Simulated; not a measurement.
Computed results, one entry a study.

Simulated STM of W2CS2 MXene, 2 layers, AB. The cell holds 10 atoms: 4 S, 4 W and 2 C. Its edges and angles: a = 3.245 Å, b = 3.245 Å, c = 31.154 Å, α = 90.0°, β = 90.0°, γ = 120.0°. Vacuum lies along c. The calculation used plane-wave DFT, PBE-D4, built-in PAW; Tersoff-Hamann images (and 3 further levels or steps), with cutoff 420 eV, 24×24×1 k-mesh, Fermi-Dirac occupations, smearing width 0.05 eV, surface W2CS2 MXene, 2 layers, AB, biases (-1.2, -2, -2.8, 1.2, 2, 2.8) V, heights (3, 5) Å in one of its runs. The work function is 5.06 eV. The filled states, sample bias -1.2 V, setpoint the mean density at 3 Å are corrugation 0.22 Å, highest over S. The filled states, sample bias -1.2 V, setpoint the mean density at 5 Å are corrugation 0.027 Å, highest over S. The filled states, sample bias -2 V, setpoint the mean density at 3 Å are corrugation 0.30 Å, highest over S. The filled states, sample bias -2 V, setpoint the mean density at 5 Å are corrugation 0.047 Å, highest over S and the filled states, sample bias -2.8 V, setpoint the mean density at 3 Å are corrugation 0.31 Å, highest over S. The filled states, sample bias -2.8 V, setpoint the mean density at 5 Å are corrugation 0.049 Å, highest over S. The empty states, sample bias +1.2 V, setpoint the mean density at 3 Å are corrugation 0.100 Å, highest over S and the empty states, sample bias +1.2 V, setpoint the mean density at 5 Å are corrugation 0.013 Å, highest over S. The empty states, sample bias +2 V, setpoint the mean density at 3 Å are corrugation 0.083 Å, highest over S, the empty states, sample bias +2 V, setpoint the mean density at 5 Å are corrugation 0.0070 Å, too flat to name a site and the empty states, sample bias +2.8 V, setpoint the mean density at 3 Å are corrugation 0.071 Å, highest 1.9 Å off the nearest upper atom (S). The empty states, sample bias +2.8 V, setpoint the mean density at 5 Å are corrugation 0.013 Å, highest 1.9 Å off the nearest upper atom (S). It took 6 runs, 4.5 min in all on 4 threads of Arm Neoverse V1, shared host (the runs of this entry). The bright spots lie over S in the filled states and over S or, by bias and height, over a site between the upper atoms in the empty states, with corrugations from 0.0070 to 0.31 Å. Between 3 and 5 Å the density falls as exp(−2κz) with κ from 1.08 to 1.38 Å⁻¹, so the current drops by a factor of 8.7 to 16 per ångström. The program's warnings: xc potential rough in thin density. The main runs have no spin polarisation; a magnetic state could lie lower and would change these results. Spin-orbit coupling is left out, which matters for the bands of elements this heavy. The MXene's terminations sit over the metal atoms of its far layer; the site over carbon or nitrogen, which some compounds prefer, was not run.

[Hosts, paths, dates, database ids (printed as entryN), source tags and the programs' standing remarks are cut or masked in the printed files.]
